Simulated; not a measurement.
## What NaTaS3 (model cell, started as cubic perovskite with Ta in the octahedra) distorts into

Which phase does NaTaS3 (model cell, started as cubic perovskite with Ta in the octahedra) fall into along its unstable mode, and how much energy does it gain?

Method: DFT PBE, scalar-relativistic, plane waves, PAW; PAW set soft_1.

The structure was built from a prototype and need not be the compound's stable phase.

### Step 1. Set-up

The structure is cubic, space group Pm-3m (No. 221). The conventional cell has a = 4.834 Å, b = 4.834 Å, c = 4.834 Å, α = 90.00°, β = 90.00°, γ = 90.00°. Na has 12 S at 3.42 Å nearest. Ta has 6 S at 2.42 Å nearest. Nearest to S lie 2 Ta at 2.42 Å and 4 Na at 3.42 Å. Farther neighbours and most contacts between anions are not listed.

Structure file:

```cif
data_structure
_symmetry_space_group_name_H-M 'P 1'
_symmetry_Int_Tables_number 1
_cell_length_a 4.8342
_cell_length_b 4.8342
_cell_length_c 4.8342
_cell_angle_alpha 90.000
_cell_angle_beta 90.000
_cell_angle_gamma 90.000
_cell_volume 112.97
loop_
_atom_site_label
_atom_site_type_symbol
_atom_site_fract_x
_atom_site_fract_y
_atom_site_fract_z
_atom_site_occupancy
Na1 Na 0.00000 0.00000 0.00000 1
Ta2 Ta 0.50000 0.50000 0.50000 1
S3 S 0.50000 0.50000 0.00000 1
S4 S 0.50000 0.00000 0.50000 1
S5 S 0.00000 0.50000 0.50000 1
```

### Step 2. Phonons on a q mesh

The cell comes from relaxations at this level that are not shown. Stability and thermal properties need the whole zone. Linear response on a 2×2×2 q mesh gives force constants as far as a supercell of that size would.

input.yaml reads:

```yaml
crystal:
  lattice:
    - [4.8341712185, 0.0, 0.0]
    - [0.0, 4.8341712185, 0.0]
    - [0.0, 0.0, 4.8341712185]
  atoms:
    - { symbol: Na, position: [0.0, 0.0, 0.0] }
    - { symbol: Ta, position: [0.5, 0.5, 0.5] }
    - { symbol: S, position: [0.5, 0.5, 0.0] }
    - { symbol: S, position: [0.5, 0.0, 0.5] }
    - { symbol: S, position: [0.0, 0.5, 0.5] }
kpoints:
  mp_grid: { grid: [8, 8, 8] }
hamiltonian:
  xc: pbe
  pseudopotentials: { kind: paw, paw: { folder: soft_1 } }
scf:
  occupations: { method: methfessel_paxton, width: 0.2 }
output:
  eigenvalues: true
phonons:
  method: dfpt
  qmesh: [2, 2, 2]
  temperatures: { t_max: 1000, t_step: 50 }
  qpath:
    path:
      - [[0.0, 0.0, 0.0], [0.0, 0.5, 0.0], [0.5, 0.5, 0.0], [0.0, 0.0, 0.0], [0.5, 0.5, 0.5], [0.0, 0.5, 0.0]]
      - [[0.5, 0.5, 0.5], [0.5, 0.5, 0.0]]
    npoints: 10
```

Command:

```console
dft run input.yaml --threads 4 --pin off --max-ram 16384MiB --backend cpu --events-out ev --progress --plain --runs-dir out
```

Numbers of over 12 decimals in the logs are rounded to 6 here.

Output:

```text
Engine: dft, aarch64-unknown-linux-gnu
Pseudopotentials: kind: paw
Pseudopotential: Na, paw, valence charge 9, recommended cutoff 420 eV (normal), soft_1/Na.paw
Pseudopotential: Ta, paw, valence charge 13, recommended cutoff 420 eV (normal), soft_1/Ta.paw
Pseudopotential: S, paw, valence charge 6, recommended cutoff 420 eV (normal), soft_1/S.paw
Functional definition: PBE
  parameter kappa = 0.804
  parameter beta = 0.066725
  exchange = pbe_x(kappa = kappa, mu = beta*pi^2/3)
  correlation = pbe_c(beta = beta)
Crystal: 5 atoms, lattice volume = 112.971 Å³
Basis set: ecut = 420 eV, 2205 PW (Γ), exchange–correlation on 72×72×72 points (8 copies of the dense FFT grid, shifted against one another)
Bands: 25, of which v1, the nominal top of the filled ones, is band 20 counted from 1 (19 counted from 0)
Symmetry: 48 space group operations
k-points: 35 of 512
Non-local potential: Na, projectors of the file, l = 0: 3, l = 1: 2, l = 2: 1
Non-local potential: Ta, projectors of the file, l = 0: 3, l = 1: 2, l = 2: 2, l = 3: 1
Non-local potential: S, projectors of the file, l = 0: 2, l = 1: 2, l = 2: 1
PAW form: soft (Blöchl's): semilocal exchange-correlation on the pseudo side does not see the compensation charge
PAW one-centre angular grid: Na, 110 points (default); XC on 64 Gauss nodes
PAW one-centre angular grid: Ta, 590 points (default); XC on 64 Gauss nodes
PAW one-centre angular grid: S, 110 points (default); XC on 64 Gauss nodes
Initial density: superposition of atomic densities (chi_scale 0.1, normalization cell, long waves kept (reshape's long-wave potential 0.00 eV rms))
Initial wavefunctions: pseudopotential atomic-orbital guess
Functional: x = pbe(κ = 0.804, μ = 0.219515), c = pbe(β = 0.066725)
SCF iter   1: F=—  HF=-14130.505119 eV  |F-HF|=—  |Δ(HF+E_count)|=         —  Δρ=3.73e-2  dr2=1.08e0  ethr=3.10e-3  ⟨swp⟩=6.2  Hψ=4262  notcnv=0
preconditioner: auto → Kerker (q_TF=auto, 2.295 Å⁻¹)  [metal: Δε(μ)=0.115 eV  Ē_g=7.823 eV  σ=0.200 eV  W_gap=0.46  n_scr=26 (ndim 8)  ℏωp=17.1 eV  f_vac=0.000  D(μ)=1.11/eV (n_scr^D=6)]
SCF iter   2: F=—  HF=-14130.195179 eV  |F-HF|=—  |Δ(HF+E_count)|=   3.10e-1  S|Δr|=    0.00e0  Δρ=1.90e-2  dr2=3.47e-1  ethr=2.71e-3  ⟨swp⟩=2.0  Hψ=1536  notcnv=0  defer=11
SCF iter   3: F=—  HF=-14130.122754 eV  |F-HF|=—  |Δ(HF+E_count)|=   7.24e-2  S|Δr|=    0.00e0  Δρ=4.85e-3  dr2=3.42e-2  ethr=8.67e-4  ⟨swp⟩=2.0  Hψ=1202  notcnv=0  defer=11
SCF iter   4: F=—  HF=-14130.127706 eV  |F-HF|=—  |Δ(HF+E_count)|=   4.95e-3  S|Δr|=    0.00e0  Δρ=1.45e-3  dr2=2.61e-3  ethr=8.56e-5  ⟨swp⟩=2.1  Hψ=1323  notcnv=0  defer=11
SCF iter   5: F=—  HF=-14130.130388 eV  |F-HF|=—  |Δ(HF+E_count)|=   2.68e-3  S|Δr|=    0.00e0  Δρ=3.57e-4  dr2=4.96e-4  ethr=6.53e-6  ⟨swp⟩=2.1  Hψ=1162  notcnv=0  defer=11
SCF iter   6: F=—  HF=-14130.130582 eV  |F-HF|=—  |Δ(HF+E_count)|=   1.94e-4  S|Δr|=    0.00e0  Δρ=1.38e-4  dr2=5.36e-5  ethr=1.24e-6  ⟨swp⟩=2.1  Hψ=1180  notcnv=0  defer=11
SCF iter   7: F=—  HF=-14130.130588 eV  |F-HF|=—  |Δ(HF+E_count)|=   6.01e-6  S|Δr|=    0.00e0  Δρ=6.02e-5  dr2=1.11e-5  ethr=1.34e-7  ⟨swp⟩=2.6  Hψ=1419  notcnv=0  defer=11
SCF iter   8: F=—  HF=-14130.130585 eV  |F-HF|=—  |Δ(HF+E_count)|=   3.25e-6  S|Δr|=    0.00e0  Δρ=1.43e-5  dr2=4.93e-7  ethr=2.77e-8  ⟨swp⟩=2.1  Hψ=1175  notcnv=0  defer=11
SCF iter   9: F=—  HF=-14130.130584 eV  |F-HF|=—  |Δ(HF+E_count)|=   4.51e-7  S|Δr|=    0.00e0  Δρ=4.53e-6  dr2=3.68e-8  ethr=1.23e-9  ⟨swp⟩=2.3  Hψ=1363  notcnv=0  defer=18
SCF iter  10: F=—  HF=-14130.130585 eV  |F-HF|=—  |Δ(HF+E_count)|=   6.46e-8  S|Δr|=    0.00e0  Δρ=1.05e-6  dr2=1.52e-9  ethr=9.21e-11  ⟨swp⟩=2.1  Hψ=1286  notcnv=0  defer=18
SCF iter  11: F=—  HF=-14130.130585 eV  |F-HF|=—  |Δ(HF+E_count)|=   2.80e-9  S|Δr|=    0.00e0  Δρ=1.45e-7  dr2=2.15e-11  ethr=3.80e-12  ⟨swp⟩=2.0  Hψ=1256  notcnv=0  defer=18
SCF iter  12: F=-14130.130585 eV  HF=-14130.130585 eV  |F-HF|=9.09e-12  |Δ(HF+E_count)|=  4.55e-11  S|Δr|=    0.00e0  Δρ=3.93e-8  dr2=1.36e-12  ethr=1.00e-12  ⟨swp⟩=10.8  Hψ=4685  notcnv=0
the search or the solves at the SCF's close seem to have found levels that the self-consistency loop had missed (the run counts 1). By its estimate they hold under 1e-12 electrons; where the run keeps them, the occupations were computed again with them
SCF 1 converged in 12 iterations: F = -14130.130585 eV  dr2 = 1.36e-12
  greatest PAW one-centre occupation: 0.999 electrons in one spin orbital (limit 2), on the Na atom at site 0 (counted from 0), in its partial waves of l = 0
Initial density: read from a saved state, or passed on in memory by an earlier SCF of this step, an earlier step, the calling program or the single point that the run made first
iter 1 solved again at ethr=1.78e-6 eV; its pass at ethr=3.10e-3 eV (dr2=7.12e-4 eV) is discarded
SCF iter   1: F=—  HF=-14130.130586 eV  |F-HF|=—  |Δ(HF+E_count)|=         —  Δρ=1.39e-6  dr2=1.59e-9  ethr=1.78e-6  ⟨swp⟩=3.1  Hψ=6642  notcnv=0
eigensolver tolerance schedule: the retry pair's looser diagonalisation over-reported the residual by 449049.79 of it (diagonalisation noise at an unbounded share of the residual, at the tolerance the schedule requests for it); recorded, not acted on — ethr = c·dr2/N_el stays at c = 1.0e-1
preconditioner: auto → LDOS  [metal: Δε(μ)=0.118 eV  Ē_g=7.767 eV  σ=0.200 eV  W_gap=0.47  n_scr=26 (ndim 8)  ℏωp=17.1 eV  f_vac=0.030  D(μ)=1.23/eV (n_scr^D=6)  β→1.0]
SCF iter   2: F=—  HF=-14130.130585 eV  |F-HF|=—  |Δ(HF+E_count)|=   1.80e-6  S|Δr|=    0.00e0  Δρ=1.80e-6  dr2=4.62e-9  ethr=3.97e-12  ⟨swp⟩=5.1  Hψ=2895  notcnv=0
SCF iter   3: F=—  HF=-14130.130585 eV  |F-HF|=—  |Δ(HF+E_count)|=   1.06e-9  S|Δr|=    0.00e0  Δρ=9.10e-7  dr2=8.35e-10  ethr=3.97e-12  ⟨swp⟩=2.0  Hψ=1531  notcnv=0
SCF iter   4: F=—  HF=-14130.130585 eV  |F-HF|=—  |Δ(HF+E_count)|=  7.82e-11  S|Δr|=    0.00e0  Δρ=6.07e-7  dr2=3.11e-10  ethr=2.09e-12  ⟨swp⟩=1.9  Hψ=916  notcnv=0
SCF iter   5: F=—  HF=-14130.130585 eV  |F-HF|=—  |Δ(HF+E_count)|=  3.46e-11  S|Δr|=    0.00e0  Δρ=3.99e-7  dr2=1.30e-10  ethr=1.00e-12  ⟨swp⟩=1.0  Hψ=875  notcnv=0
SCF iter   6: F=—  HF=-14130.130585 eV  |F-HF|=—  |Δ(HF+E_count)|=  9.09e-12  S|Δr|=    0.00e0  Δρ=2.53e-7  dr2=5.27e-11  ethr=1.00e-12  ⟨swp⟩=1.0  Hψ=875  notcnv=0
SCF iter   7: F=-14130.130585 eV  HF=-14130.130585 eV  |F-HF|=5.46e-12  |Δ(HF+E_count)|=  7.28e-12  S|Δr|=    0.00e0  Δρ=9.97e-8  dr2=8.11e-12  ethr=1.00e-12  ⟨swp⟩=2.1  Hψ=2149  notcnv=0
SCF 2 converged in 7 iterations: F = -14130.130585 eV  dr2 = 8.11e-12
phonons: the bands overlap, so this run is a metal and interpolates without the dipole-dipole term. If the crystal is really an insulator or semiconductor, its LO-TO splitting is missing
NSCF: frozen V_eff on 35 k-points
WARN: eigensolver did not converge in 13 slots of this pass, the one above among them; of largest residual over every band (k=11): 1 band(s) unlocked (lowest unlocked band 24, counted from 0; max residual 1.28e-3 eV among the unlocked bands, 1.28e-3 eV over every band); of lowest unlocked band (k=0): band 24
NSCF: frozen V_eff on 125 k-points
DFPT response loops at q = (0, 0, 0) (fractional): preconditioner auto → Kerker (q_TF=auto, 2.295 Å⁻¹) (partly filled bands, converged f_vac=0.030); β = 1.00, the filter's whole step (`scf.mixing.beta` (0.50) is not read by the response loops under this deck's `scf.mixing.preconditioner`; to damp them name `kerker` or `kerker_dos`, under which they read `scf.mixing.beta`, and type it under 1.00, their step now; both keys bind the ground state too); Broyden in place of MSR1
NSCF: frozen V_eff on 250 k-points
DFPT response loops at q = (0, 0, -0.5) (fractional): mixed as the last ones told, above
NSCF: frozen V_eff on 250 k-points
DFPT response loops at q = (0, -0.5, -0.5) (fractional): mixed as the last ones told, above
NSCF: frozen V_eff on 250 k-points
DFPT response loops at q = (-0.5, -0.5, -0.5) (fractional): mixed as the last ones told, above
SCF converged after 12 iterations
Stability not checked: this state was not tested for a lower state beside it, because cold or Methfessel-Paxton smearing, or corrected tetrahedra, fill the levels in a way that the test cannot read (fill_not_monotonic; see scf.lower_state_search)
Free energy (F): -14130.130585 eV
Harris-Foulkes:  -14130.130585 eV  (|F-HF|=9.09e-12)
Internal energy: -14130.136879 eV  (E = F + TS)
E sigma→0 (E₀):  -14130.132158 eV
Entropy (-TS):   0.006294 eV (1.259 meV/atom)
Fermi energy:    6.270319 eV
Step filling:    the computed levels leave a gap of 0.1177 eV = 0.6 smearing widths at the electron count; against every level under it full and every level over it empty, smearing changes F+E_penalty+E_count by +4.331 meV and its σ→0 estimate by +2.758 meV
--- Per-component energies (eV) ---
  E_band       = -476.856021
  E_kinetic    = 819.975954
  E_local      = -2982.133698  (includes V_loc(G=0)·N_el)
  E_nonlocal   = 370.341429
  E_hartree    = 1036.664397
  E_xc         = -624.027525
  E_vxc        = -527.962945  (∫ρ·V_xc dr)
  E_paw        = -10423.290732  (= ΣΔE_a)
  E_vpaw       = -230.405653  (= ΣTr[D̂ρ^β])
  E_aug_tail   = 0.000102  (compensation charges beyond the density's cutoff)
  E_ewald      = -2327.666806
  E_smearing   = 0.006294  (= −TS)
  E_closure    = 0.000000  (closes the sum)
  Σ components = -14130.130585   (vs F -14130.130585, Δ=0.00e0)
--- Band table (eV; the first three rows and the last of 35) ---
  k-point 0: bands = [... 16 lower, 5.0101, 5.5563, 5.5563, 5.5563, 5.6902, 5.6902, 5.6902, 8.1632, ... 1 higher]
  k-point 1: bands = [... 16 lower, 4.9384, 5.0039, 5.3839, 5.3839, 5.6982, 6.4487, 6.4487, 8.1700, ... 1 higher]
  k-point 2: bands = [... 16 lower, 4.2261, 4.7758, 5.3758, 5.3758, 5.7177, 7.4008, 7.4008, 8.1841, ... 1 higher]
  k-point 34: bands = [... 16 lower, 1.6717, 6.3422, 6.3422, 6.3422, 9.0123, 9.0429, 9.0429, 9.0429, ... 1 higher]
--- Phonons (Γ-DFPT): 4 representative perturbations + reference (Σ response iterations 12) ---
  ASR residual: 2.310e-5 → 0.000e0 eV/Å²; symmetrization residual: 6.220e-6 eV/Å²
  ASR residual per site (eV/Å²): 1.68e-5 1.39e-5 2.31e-5 2.31e-5 2.31e-5
  Γ frequencies (cm⁻¹): -41.34 -41.34 -41.34 -31.79 -31.79 -31.79 0.00 0.00 0.00 91.24 91.24 91.24 330.66 330.66 330.66
--- Phonons (arbitrary-q DFPT): 4 irreducible q on the 2×2×2 mesh ---
  q = [0.0000, 0.0000, 0.0000] (star 1, of the zone-centre solve; hermiticity 1.22e-6, symmetrization 3.36e-13): -41.34 -41.34 -41.34 -31.79 -31.79 -31.79 0.00 0.00 0.00 91.24 91.24 91.24 330.66 330.66 330.66
  q = [0.0000, 0.0000, -0.5000] (star 3, 9 solved perturbations in 975 linear systems a pass and spin channel, the states on 125 of 512 k-point pairs; hermiticity 5.06e-7, symmetrization 5.37e-13): -33.47 -33.47 -29.49 -29.49 42.72 65.09 65.09 117.27 123.83 141.25 141.25 193.97 324.90 324.90 432.52
  q = [0.0000, -0.5000, -0.5000] (star 3, 9 solved perturbations in 975 linear systems a pass and spin channel, the states on 125 of 512 k-point pairs; hermiticity 5.93e-7, symmetrization 5.70e-14): -108.35 -36.93 -25.89 -22.18 -22.18 123.50 123.50 139.10 139.10 175.87 182.63 182.63 208.09 318.98 467.47
  q = [-0.5000, -0.5000, -0.5000] (star 1, 4 solved perturbations in 350 linear systems a pass and spin channel, the states on 125 of 512 k-point pairs; hermiticity 6.42e-7, symmetrization 1.63e-13): -142.96 -142.96 -108.60 -108.60 -108.60 -19.21 -19.21 -19.21 166.54 166.54 166.54 205.01 205.01 205.01 493.02
  sum rule: each row above includes the acoustic sum rule's correction from the zone centre's row sums; it moved no ω² by more than (0.45 cm⁻¹)²
  mesh force constants: q→R imaginary residual 2.89e-18; ASR residual 2.310e-5 → 0.000e0 eV/Å²; symmetrization residual 1.243e-14 eV/Å²
  interpolated dispersion: 62 rows × 15 modes
  density of states and harmonic sums: on the 14×14×14 q-mesh, interpolated from the force constants of a 2×2×2 supercell (no non-analytic term)
  largest difference from the sums on the solved wave vectors: F 3.50e-1 eV, S 4.69e-4 and C_V 1.21e-4 eV/K
  zero-point energy: 0.118427 eV/cell   skipped modes (ω ≤ 0): 528, of them read as no rigid motion or as one in doubt: 525 (4.121e0 modes/cell left out, lowest -142.96 cm⁻¹)   left out of the sums: 2.75e-1 of the cell's modes: C_V's classical limit lies that fraction below 3 k_B per atom; for a crystal, a wire or a layer, F and S can be off by more, and a phonons.interpolated_qmesh denser along its periods is the remedy for the sampling
```

The job ended after 3.6 min (4 threads of Arm Neoverse V1, shared host; peak memory 1.1 GiB; 14 min of CPU time).

Numbers from this step:

* volume per atom: 22.59 Å³
* gap on the k-mesh: 0 eV
* sum-rule residual before enforcement: 2.31e-5 eV/Å²
* lowest frequency on the path: -143.0 cm⁻¹
* point group: m-3m
* highest frequency on the path or at a solved wavevector: 493.0 cm⁻¹
* highest optical mode at the zone centre (no LO-TO term): 330.7 cm⁻¹
* lowest optical zone-centre mode: -41.34 cm⁻¹
* lowest mode on the q mesh (acoustic modes at Γ apart): -143.0 cm⁻¹

Frequencies (cm⁻¹) solved at each irreducible wavevector; negative means imaginary. Frequencies by wavevector, by row:

```csv
q in reciprocal lattice units,star,mode 1,mode 2,mode 3,mode 4,mode 13,mode 14,mode 15
0 0 0,1,-41.3,-41.3,-41.3,-31.8,330.7,330.7,330.7
0 0 -0.5,3,-33.5,-33.5,-29.5,-29.5,324.9,324.9,432.5
0 -0.5 -0.5,3,-108.3,-36.9,-25.9,-22.2,208.1,319,467.5
-0.5 -0.5 -0.5,1,-143,-143,-108.6,-108.6,205,205,493
```

Interpolated from a 2×2×2 q mesh. Phonon branches along the path, in cm⁻¹:

```csv
point,branch 1,branch 2,branch 3,branch 4,branch 12,branch 13,branch 14,branch 15
Γ,-41,-41,-41,-32,91,331,331,331
halfway,-36,-36,-25,-25,139,328,328,380
X,-34,-34,-30,-30,194,325,325,432
halfway,-47,-33,-30,-29,202,263,322,451
M,-108,-37,-26,-22,183,208,319,468
halfway,-33,-30,-29,-23,175,295,326,418
Γ,-41,-41,-41,-32,91,331,331,331
halfway,-38,-38,-33,-12,180,271,271,451
R,-143,-143,-109,-109,205,205,205,493
halfway,-56,-39,-32,-26,204,221,242,474
X,-34,-34,-30,-30,194,325,325,432
jump to R,-143,-143,-109,-109,205,205,205,493
halfway,-108,-44,-44,-23,196,196,207,487
M,-108,-37,-26,-22,183,208,319,468
```

Symmetry leaves 4 wavevectors to solve. The lowest mode among them, the acoustic zeros apart, lies at q = (-0.5, -0.5, -0.5) and is imaginary, 143.0i cm⁻¹, so the energy falls along it.

### Step 3. The mode frozen in, largest atomic shift 0 Å

The mode followed lies at q = (-0.5, -0.5, -0.5) with frequency 108.6i cm⁻¹ and is 3-fold degenerate, one of the unstable modes though not the softest. At small amplitude the distorted cell has space group no. 74 by a symmetry search on the positions. The undistorted cell that holds it gives the zero of energy on the same k mesh.

System of this step: NaTaS3 (model cell, started as cubic perovskite with Ta in the octahedra). The structure is cubic, space group Pm-3m (No. 221). Conventional cell: a = 4.834 Å, b = 4.834 Å, c = 4.834 Å, α = 90.00°, β = 90.00°, γ = 90.00°. Nearest to Na lie 12 S at 3.42 Å. Nearest to Ta lie 6 S at 2.42 Å. S has 2 Ta at 2.42 Å and 4 Na at 3.42 Å nearest. Farther neighbours and most contacts between anions are not listed.

input.yaml, the sections that differ from step 2:

```yaml
crystal:
  lattice:
    - [4.8341712185, 4.8341712185, 0.0]
    - [4.8341712185, 0.0, 4.8341712185]
    - [4.8341712185, 0.0, -4.8341712185]
  atoms:
    - { symbol: Na, position: [0.0, 0.0, 0.0] }
    - { symbol: Na, position: [0.0, 0.5, 0.5] }
    - { symbol: Ta, position: [0.5, 0.25, 0.75] }
    - { symbol: Ta, position: [0.5, 0.75, 0.25] }
    - { symbol: S, position: [0.5, 0.0, 0.0] }
    - { symbol: S, position: [0.5, 0.5, 0.5] }
    - { symbol: S, position: [0.0, 0.5, 0.0] }
    - { symbol: S, position: [0.0, 0.0, 0.5] }
    - { symbol: S, position: [0.5, 0.0, 0.5] }
    - { symbol: S, position: [0.5, 0.5, 0.0] }
output:
  forces: true
  stress: true
  eigenvalues: true
# kpoints, hamiltonian, scf: as in step 2
# phonons: removed
```

Output:

```text
[...]
Crystal: 10 atoms, lattice volume = 225.942 Å³
Basis set: ecut = 420 eV, 4477 PW (Γ), exchange–correlation on 96×96×96 points (8 copies of the dense FFT grid, shifted against one another)
Bands: 50, of which v1, the nominal top of the filled ones, is band 40 counted from 1 (39 counted from 0)
Symmetry: 96 space group operations
[...]
k-points: 29 of 512
[...]
k-point 0: bands = [... 36 lower, 5.5507, 5.7241, 5.7241, 5.7241, 6.3279, 6.3279, 6.3279, 8.1995, ... 6 higher]
  k-point 1: bands = [... 36 lower, 5.3628, 6.1478, 6.1543, 6.1543, 6.2148, 6.2148, 6.2623, 8.4692, ... 6 higher]
  k-point 2: bands = [... 36 lower, 5.1689, 5.9272, 5.9272, 6.0848, 6.5826, 6.7411, 6.7411, 8.4640, ... 6 higher]
  k-point 28: bands = [... 36 lower, 4.5295, 4.5295, 5.5577, 5.5577, 7.4488, 7.4488, 8.5815, 8.5815, ... 6 higher]
[key lines of the parts left out:]
SCF converged after 9 iterations
Free energy (F): -28260.253658 eV
Fermi energy:    6.213875 eV
P = ⅓ Tr σ = -0.0812 GPa (-0.812 kbar)
```

Run time: 5.4 s. Hardware: 4 threads; peak memory 0.71 GiB.

This step gave:

* pressure: -0.08120 GPa
* gap on the k-mesh: 0.01873 eV
* energy from the undistorted cell: 0 meV/atom

The run ends at a pressure of -0.08 GPa.

(Part 1 of 3 ends here.)

[Logs are printed without paths, hosts, clocks, repeated set-up lines and the standing remarks that a program may print on its own settings, such as how far it seeks lower states.]

[Hosts, paths, dates, database ids (printed as entryN), source tags and the programs' standing remarks are cut or masked in the printed files.]
